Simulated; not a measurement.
# BeCd (built on the sites of a database entry of BaZn): phonon inputs changed

Aim: a phonon run on BeCd (built on the sites of a database entry of BaZn) at the usual settings, then tests of other inputs against it.

Main program and level: unnamed code; DFT PBEsol, scalar-relativistic, plane waves, PseudoDojo norm-conserving pseudopotentials.

The structure was built from a prototype and need not be the compound's stable phase.

### Step 1. Set-up

The structure is cubic, space group Pm-3m (No. 221). The conventional cell has a = 3.061 Å, b = 3.061 Å, c = 3.061 Å, α = 90.00°, β = 90.00°, γ = 90.00°. Nearest to Be lie 8 Cd at 2.65 Å. Nearest to Cd lie 8 Be at 2.65 Å. Farther neighbours are not listed.

### Step 2. Linear response at the zone centre

The cell comes from relaxations at this level that are not shown. The zone centre comes first: it holds the modes that light can see, as far as symmetry allows. No field response is asked, since the mesh shows no gap.

File input.yaml:

```yaml
crystal:
  lattice:
    - [3.060635456, 0.0, 0.0]
    - [0.0, 3.060635456, 0.0]
    - [0.0, 0.0, 3.060635456]
  atoms:
    - { symbol: Be, position: [0.0, 0.0, 0.0] }
    - { symbol: Cd, position: [0.5, 0.5, 0.5] }
kpoints:
  mp_grid: { grid: [16, 16, 16] }
hamiltonian:
  xc: pbesol
  pseudopotentials: { kind: nc, accuracy: standard }
scf:
  occupations: { method: methfessel_paxton, width: 0.2 }
output:
  eigenvalues: true
phonons:
  method: dfpt
```

Command:

```sh
> dft run input.yaml --threads 4 --pin off --max-ram 7168MiB --backend cpu --events-out ev --progress --plain --runs-dir out
```

Numbers of over 12 decimals in the logs are rounded to 6 here.

The log of the run:

```text
Engine: dft, aarch64-unknown-linux-gnu
Pseudopotentials: kind: nc
Pseudopotential: Be, nc, valence charge 4, recommended cutoff 1197.300995 eV (normal), Be.nc.paw (PseudoDojo's, or run here from an input of PseudoDojo's; its table is named by hamiltonian.pseudopotentials.accuracy)
Pseudopotential: Cd, nc, valence charge 20, recommended cutoff 1387.780699 eV (normal), Cd.nc.paw (PseudoDojo's, or run here from an input of PseudoDojo's; its table is named by hamiltonian.pseudopotentials.accuracy)
Functional definition: PBEsol
  exchange = pbesol_x
  correlation = pbesol_c
Crystal: 2 atoms, lattice volume = 28.670 Å³
Basis set: ecut = 1387.780699 eV, 3407 PW (Γ), exchange–correlation on 80×80×80 points (8 copies of the dense FFT grid, shifted against one another)
Bands: 16, of which v1, the nominal top of the filled ones, is band 12 counted from 1 (11 counted from 0)
Symmetry: 48 space group operations
k-points: 405 of 4096 (irreducible under 8 space group operations, time reversal used)
Non-local potential: Be, projectors of the file, l = 0: 2, l = 1: 2
Non-local potential: Cd, projectors of the file, l = 0: 2, l = 1: 2, l = 2: 2
Initial density: superposition of atomic densities (chi_scale 0.1, normalization cell, long waves kept (reshape's long-wave potential 0.00 eV rms))
Initial wavefunctions: pseudopotential atomic-orbital guess
Functional: x = pbesol(κ = 0.804, μ = 0.123457), c = pbesol(β = 0.046)
SCF iter   1: F=—  HF=-5144.888964 eV  |F-HF|=—  |Δ(HF+E_count)|=         —  Δρ=5.70e-2  dr2=1.25e0  ethr=3.10e-3  ⟨swp⟩=6.1  Hψ=37347  notcnv=0
preconditioner: auto → none  [metal: Δε(μ)=0.021 eV  Ē_g=12.228 eV  σ=0.200 eV  W_gap=0.09  n_scr=6 (ndim 8)  ℏωp=25.9 eV  f_vac=0.000  D(μ)=0.71/eV (n_scr^D=6)  sad-step TF]
SCF iter   2: F=—  HF=-5144.566750 eV  |F-HF|=—  |Δ(HF+E_count)|=   3.22e-1  S|Δr|=    0.00e0  Δρ=2.59e-2  dr2=2.40e-1  ethr=3.10e-3  ⟨swp⟩=2.7  Hψ=13925  notcnv=0  defer=7
SCF iter   3: F=—  HF=-5144.480103 eV  |F-HF|=—  |Δ(HF+E_count)|=   8.66e-2  S|Δr|=    0.00e0  Δρ=5.42e-3  dr2=6.45e-3  ethr=1.00e-3  ⟨swp⟩=2.1  Hψ=10778  notcnv=0  defer=9
SCF iter   4: F=—  HF=-5144.478632 eV  |F-HF|=—  |Δ(HF+E_count)|=   1.47e-3  S|Δr|=    0.00e0  Δρ=1.55e-3  dr2=2.23e-4  ethr=2.69e-5  ⟨swp⟩=2.1  Hψ=11804  notcnv=0  defer=9
SCF iter   5: F=—  HF=-5144.478626 eV  |F-HF|=—  |Δ(HF+E_count)|=   6.36e-6  S|Δr|=    0.00e0  Δρ=1.95e-4  dr2=2.98e-6  ethr=9.31e-7  ⟨swp⟩=2.7  Hψ=11582  notcnv=0  defer=9
SCF iter   6: F=—  HF=-5144.478632 eV  |F-HF|=—  |Δ(HF+E_count)|=   5.81e-6  S|Δr|=    0.00e0  Δρ=3.81e-5  dr2=8.63e-8  ethr=1.24e-8  ⟨swp⟩=2.0  Hψ=11269  notcnv=0  defer=9
SCF iter   7: F=—  HF=-5144.478624 eV  |F-HF|=—  |Δ(HF+E_count)|=   7.92e-6  S|Δr|=    0.00e0  Δρ=3.62e-6  dr2=1.03e-9  ethr=3.60e-10  ⟨swp⟩=2.0  Hψ=11049  notcnv=0  defer=9
SCF iter   8: F=—  HF=-5144.478624 eV  |F-HF|=—  |Δ(HF+E_count)|=  7.37e-11  S|Δr|=    0.00e0  Δρ=3.04e-7  dr2=1.34e-11  ethr=4.30e-12  ⟨swp⟩=2.2  Hψ=11527  notcnv=0  defer=9
SCF iter   9: F=-5144.478624 eV  HF=-5144.478624 eV  |F-HF|=1.82e-12  |Δ(HF+E_count)|=    0.00e0  S|Δr|=    0.00e0  Δρ=4.84e-8  dr2=3.77e-13  ethr=1.00e-12  ⟨swp⟩=7.6  Hψ=39478  notcnv=0
SCF 1 converged in 9 iterations: F = -5144.478624 eV  dr2 = 3.77e-13
DFPT response loops at Γ: preconditioner auto → Kerker (q_TF=auto, 2.649 Å⁻¹) (partly filled bands, converged f_vac=0.000); β = 1.00, the filter's whole step (`scf.mixing.beta` (0.50) is not read by the response loops under this deck's `scf.mixing.preconditioner`; to damp them name `kerker` or `kerker_dos`, under which they read `scf.mixing.beta`, and type it under 1.00, their step now; both keys bind the ground state too); Broyden in place of MSR1
SCF converged after 9 iterations
Stability not checked: this state was not tested for a lower state beside it, because cold or Methfessel-Paxton smearing, or corrected tetrahedra, fill the levels in a way that the test cannot read (fill_not_monotonic; see scf.lower_state_search)
Free energy (F): -5144.478624 eV
Harris-Foulkes:  -5144.478624 eV  (|F-HF|=1.82e-12)
Internal energy: -5144.477630 eV  (E = F + TS)
E sigma→0 (E₀):  -5144.478375 eV
Entropy (-TS):   -0.000994 eV (-0.497 meV/atom)
Fermi energy:    14.514879 eV
--- Per-component energies (eV) ---
  E_band       = -568.997602
  E_kinetic    = 1899.123893
  E_local      = -4515.829736  (includes V_loc(G=0)·N_el)
  E_nonlocal   = -164.327405
  E_hartree    = 1433.821809
  E_xc         = -718.862436
  E_vxc        = -655.608011  (∫ρ·V_xc dr)
  E_ewald      = -3078.403755
  E_smearing   = -0.000994  (= −TS)
  E_closure    = -0.000000  (closes the sum)
  Σ components = -5144.478624   (vs F -5144.478624, Δ=0.00e0)
--- Band table (eV; the first three rows and the last of 405) ---
  k-point 0: bands = [... 8 lower, 5.1196, 5.1196, 5.1196, 17.0316, 17.0316, 17.0316, 23.1648, 23.1648]
  k-point 1: bands = [... 8 lower, 5.1010, 5.1010, 5.1212, 16.6031, 17.1141, 17.1141, 23.1749, 23.4403]
  k-point 2: bands = [... 8 lower, 5.0487, 5.0487, 5.1258, 15.5854, 17.3572, 17.3572, 23.2045, 23.5848]
  k-point 404: bands = [... 8 lower, 5.5686, 5.5686, 15.9665, 15.9665, 15.9665, 15.9778, 15.9778, 15.9778]
--- Phonons (Γ-DFPT): 2 representative perturbations + reference, on 405 of 4096 k-points (Σ response iterations 7) ---
  k mesh reduced under 8 symmetry operations, with k and −k counted as one. Each operation leaves every solved perturbation unchanged. A smaller set is not used because it would not reduce the number of displacements times k-points to solve
  ASR residual: 2.081e-4 → 0.000e0 eV/Å²; symmetrization residual: 5.586e-6 eV/Å²
  ASR residual per site (eV/Å²): 1.53e-6 2.08e-4
  Γ frequencies (cm⁻¹): 0.00 0.00 0.00 287.79 287.79 287.79
  non-analytic LO–TO correction: not included (Born effective charges unavailable; polar crystals: no LO–TO splitting at Γ)
```

It took 1.9 min on 4 threads of Arm Neoverse N1, shared host; peak memory 2.1 GiB.

The column dr2 measures how far the density is from self-consistency, as an energy; F and HF (Harris–Foulkes) agree once it is small.

Numbers from this step:

* volume per atom: 14.34 Å³
* gap on the k-mesh: 0 eV
* sum-rule residual before enforcement: 2.08e-4 eV/Å²
* point group: m-3m
* highest optical mode at the zone centre (no LO-TO term): 287.8 cm⁻¹
* lowest optical zone-centre mode: 287.8 cm⁻¹

Patterns of degenerate modes are one choice out of their space. The modes at Γ (shares of kinetic energy by element, %):

```csv
mode,frequency (cm⁻¹),symmetry,Be %,Cd %
1,0.0,acoustic,7,93
2,0.0,acoustic,7,93
3,0.0,acoustic,7,93
4,287.8,T1u,93,7
5,287.8,T1u,93,7
6,287.8,T1u,93,7
```

Displacements in mode 4 (287.8 cm⁻¹), the largest set to 1:
```
Be1  0.00  0.00  1.00
Cd2  0.00  0.00 -0.08
```

Before it was imposed, the acoustic sum rule was missed by 2.1e-4 eV/Å². Small misses are needed for a sound result but don't prove that mesh and cutoff are converged. The lowest optical mode is real, 288 cm⁻¹.

### Step 3. Phonons on a q mesh

Stability and thermal properties need the whole zone. Linear response on a 2×2×2 q mesh gives force constants as far as a supercell of that size would.

input.yaml: that of step 2 with these lines changed.

```diff
@@ -19 +19,8 @@
   method: dfpt
+  qmesh: [2, 2, 2]
+  temperatures: { t_max: 1000, t_step: 50 }
+  qpath:
+    path:
+      - [[0.0, 0.0, 0.0], [0.0, 0.5, 0.0], [0.5, 0.5, 0.0], [0.0, 0.0, 0.0], [0.5, 0.5, 0.5], [0.0, 0.5, 0.0]]
+      - [[0.5, 0.5, 0.5], [0.5, 0.5, 0.0]]
+    npoints: 10
```

The log of the run:

```text
[...]
Crystal: 2 atoms, lattice volume = 28.670 Å³
Basis set: ecut = 1387.780699 eV, 3407 PW (Γ), exchange–correlation on 80×80×80 points (8 copies of the dense FFT grid, shifted against one another)
Bands: 16, of which v1, the nominal top of the filled ones, is band 12 counted from 1 (11 counted from 0)
Symmetry: 48 space group operations
k-points: 165 of 4096
[...]
SCF iter   1: F=—  HF=-5144.888884 eV  |F-HF|=—  |Δ(HF+E_count)|=         —  Δρ=5.70e-2  dr2=1.25e0  ethr=3.10e-3  ⟨swp⟩=6.2  Hψ=15181  notcnv=0
[...]
SCF iter   9: F=-5144.478624 eV  HF=-5144.478624 eV  |F-HF|=1.82e-12  |Δ(HF+E_count)|=  3.64e-12  S|Δr|=    0.00e0  Δρ=4.07e-8  dr2=2.69e-13  ethr=1.00e-12  ⟨swp⟩=7.7  Hψ=16097  notcnv=0
SCF 1 converged in 9 iterations: F = -5144.478624 eV  dr2 = 2.69e-13
[...]
iter 1 solved again at ethr=2.11e-7 eV; its pass at ethr=3.10e-3 eV (dr2=5.06e-5 eV) is discarded
SCF iter   1: F=—  HF=-5144.478630 eV  |F-HF|=—  |Δ(HF+E_count)|=         —  Δρ=1.58e-6  dr2=2.47e-10  ethr=2.11e-7  ⟨swp⟩=4.0  Hψ=25348  notcnv=0
eigensolver tolerance schedule: the retry pair's looser diagonalisation over-reported the residual by 204404.99 of it (diagonalisation noise at an unbounded share of the residual, at the tolerance the schedule requests for it); recorded, not acted on — ethr = c·dr2/N_el stays at c = 1.0e-1
[...]
SCF iter   2: F=—  HF=-5144.478624 eV  |F-HF|=—  |Δ(HF+E_count)|=   6.37e-6  S|Δr|=    0.00e0  Δρ=1.16e-6  dr2=2.02e-10  ethr=1.03e-12  ⟨swp⟩=5.0  Hψ=8945  notcnv=0
[...]
SCF iter   6: F=-5144.478624 eV  HF=-5144.478624 eV  |F-HF|=5.46e-12  |Δ(HF+E_count)|=  9.09e-13  S|Δr|=    0.00e0  Δρ=2.82e-7  dr2=7.97e-12  ethr=1.00e-12  ⟨swp⟩=1.3  Hψ=3436  notcnv=0
SCF 2 converged in 6 iterations: F = -5144.478624 eV  dr2 = 7.97e-12
phonons: the bands overlap, so this run is a metal and interpolates without the dipole-dipole term. If the crystal is really an insulator or semiconductor, its LO-TO splitting is missing
NSCF: frozen V_eff on 165 k-points
[...]
DFPT response loops at q = (0, 0, 0) (fractional): preconditioner auto → Kerker (q_TF=auto, 2.649 Å⁻¹) (partly filled bands, converged f_vac=0.000); β = 1.00, the filter's whole step (`scf.mixing.beta` (0.50) is not read by the response loops under this deck's `scf.mixing.preconditioner`; to damp them name `kerker` or `kerker_dos`, under which they read `scf.mixing.beta`, and type it under 1.00, their step now; both keys bind the ground state too); Broyden in place of MSR1
[...]
SCF converged after 9 iterations
[...]
Free energy (F): -5144.478624 eV
[...]
Internal energy: -5144.477630 eV  (E = F + TS)
E sigma→0 (E₀):  -5144.478375 eV
Entropy (-TS):   -0.000994 eV (-0.497 meV/atom)
Fermi energy:    14.514879 eV
[...]
--- Band table (eV; the first three rows and the last of 165) ---
  k-point 0: bands = [... 8 lower, 5.1196, 5.1196, 5.1196, 17.0316, 17.0316, 17.0316, 23.1648, 23.1648]
  k-point 1: bands = [... 8 lower, 5.1010, 5.1010, 5.1212, 16.6031, 17.1141, 17.1141, 23.1749, 23.4403]
  k-point 2: bands = [... 8 lower, 5.0487, 5.0487, 5.1258, 15.5854, 17.3572, 17.3572, 23.2045, 23.5848]
  k-point 164: bands = [... 8 lower, 5.5686, 5.5686, 15.9665, 15.9665, 15.9665, 15.9778, 15.9778, 15.9778]
--- Phonons (Γ-DFPT): 2 representative perturbations + reference (Σ response iterations 6) ---
  ASR residual: 1.779e-4 → 0.000e0 eV/Å²; symmetrization residual: 4.152e-6 eV/Å²
  ASR residual per site (eV/Å²): 9.43e-6 1.78e-4
  Γ frequencies (cm⁻¹): 0.00 0.00 0.00 287.79 287.79 287.79
--- Phonons (arbitrary-q DFPT): 4 irreducible q on the 2×2×2 mesh ---
  q = [0.0000, 0.0000, 0.0000] (star 1, of the zone-centre solve; hermiticity 3.27e-6, symmetrization 3.02e-14): -0.00 -0.00 0.00 287.79 287.79 287.79
  q = [0.0000, 0.0000, -0.5000] (star 3, 4 solved perturbations in 2268 linear systems a pass and spin channel, the states on 729 of 4096 k-point pairs; hermiticity 2.62e-13, symmetrization 8.44e-13, the responses' own estimated error 3.9e-5 eV/Å²): 69.89 69.89 143.27 265.61 265.61 288.97
[...]
q = [-0.5000, -0.5000, -0.5000] (star 1, 2 solved perturbations on 405 of 4096 k-point pairs; hermiticity 1.05e-12, symmetrization 5.93e-12, the responses' own estimated error 5.2e-5 eV/Å²): 100.11 100.11 100.11 116.62 116.62 116.62
  sum rule: each row above includes the acoustic sum rule's correction from the zone centre's row sums; it moved no ω² by more than (0.66 cm⁻¹)²
  mesh force constants: q→R imaginary residual 3.37e-17; ASR residual 1.779e-4 → 0.000e0 eV/Å²; symmetrization residual 3.109e-15 eV/Å²
  interpolated dispersion: 62 rows × 6 modes
  density of states and harmonic sums: on the 20×20×20 q-mesh, interpolated from the force constants of a 2×2×2 supercell (no non-analytic term)
  largest difference from the sums on the solved wave vectors: F 2.71e-2 eV, S 2.89e-5 and C_V 5.35e-6 eV/K
  zero-point energy: 0.058342 eV/cell   skipped modes (ω ≤ 0): 314, of them read as no rigid motion or as one in doubt: 311 (1.156e0 modes/cell left out, lowest -136.83 cm⁻¹)   left out of the sums: 1.93e-1 of the cell's modes: C_V's classical limit lies that fraction below 3 k_B per atom; for a crystal, a wire or a layer, F and S can be off by more, and a phonons.interpolated_qmesh denser along its periods is the remedy for the sampling
```

Wall time 7 min (4 threads); peak memory 3.4 GiB; 28 min of CPU time.

Numbers from this step:

```
sum-rule residual before enforcement                    : 1.78e-4 eV/Å²
lowest frequency on the path                            : -136.8 cm⁻¹
highest frequency on the path or at a solved wavevector : 350.6 cm⁻¹
lowest mode on the q mesh (acoustic modes at Γ apart)   : -136.8 cm⁻¹
```

Frequencies (cm⁻¹) solved at each irreducible wavevector; negative means imaginary. Frequencies by wavevector, by row:

```csv
q in reciprocal lattice units,star,mode 1,mode 2,mode 3,mode 4,mode 5,mode 6
0 0 0,1,0,0,0,287.8,287.8,287.8
0 0 -0.5,3,69.9,69.9,143.3,265.6,265.6,289
0 -0.5 -0.5,3,-136.8,-136.8,81.9,264.2,264.2,350.6
-0.5 -0.5 -0.5,1,100.1,100.1,100.1,116.6,116.6,116.6
```

Symmetry leaves 4 wavevectors to solve. The lowest mode among them, the acoustic zeros apart, lies at q = (0, -0.5, -0.5) and is imaginary, 136.8i cm⁻¹, so the energy falls along it.

(Continued in part 2 of 2.)

[Logs are printed without paths, hosts, clocks, repeated set-up lines and the standing remarks that a program may print on its own settings, such as how far it seeks lower states.]

[Hosts, paths, dates, database ids (printed as entryN), source tags and the programs' standing remarks are cut or masked in the printed files.]
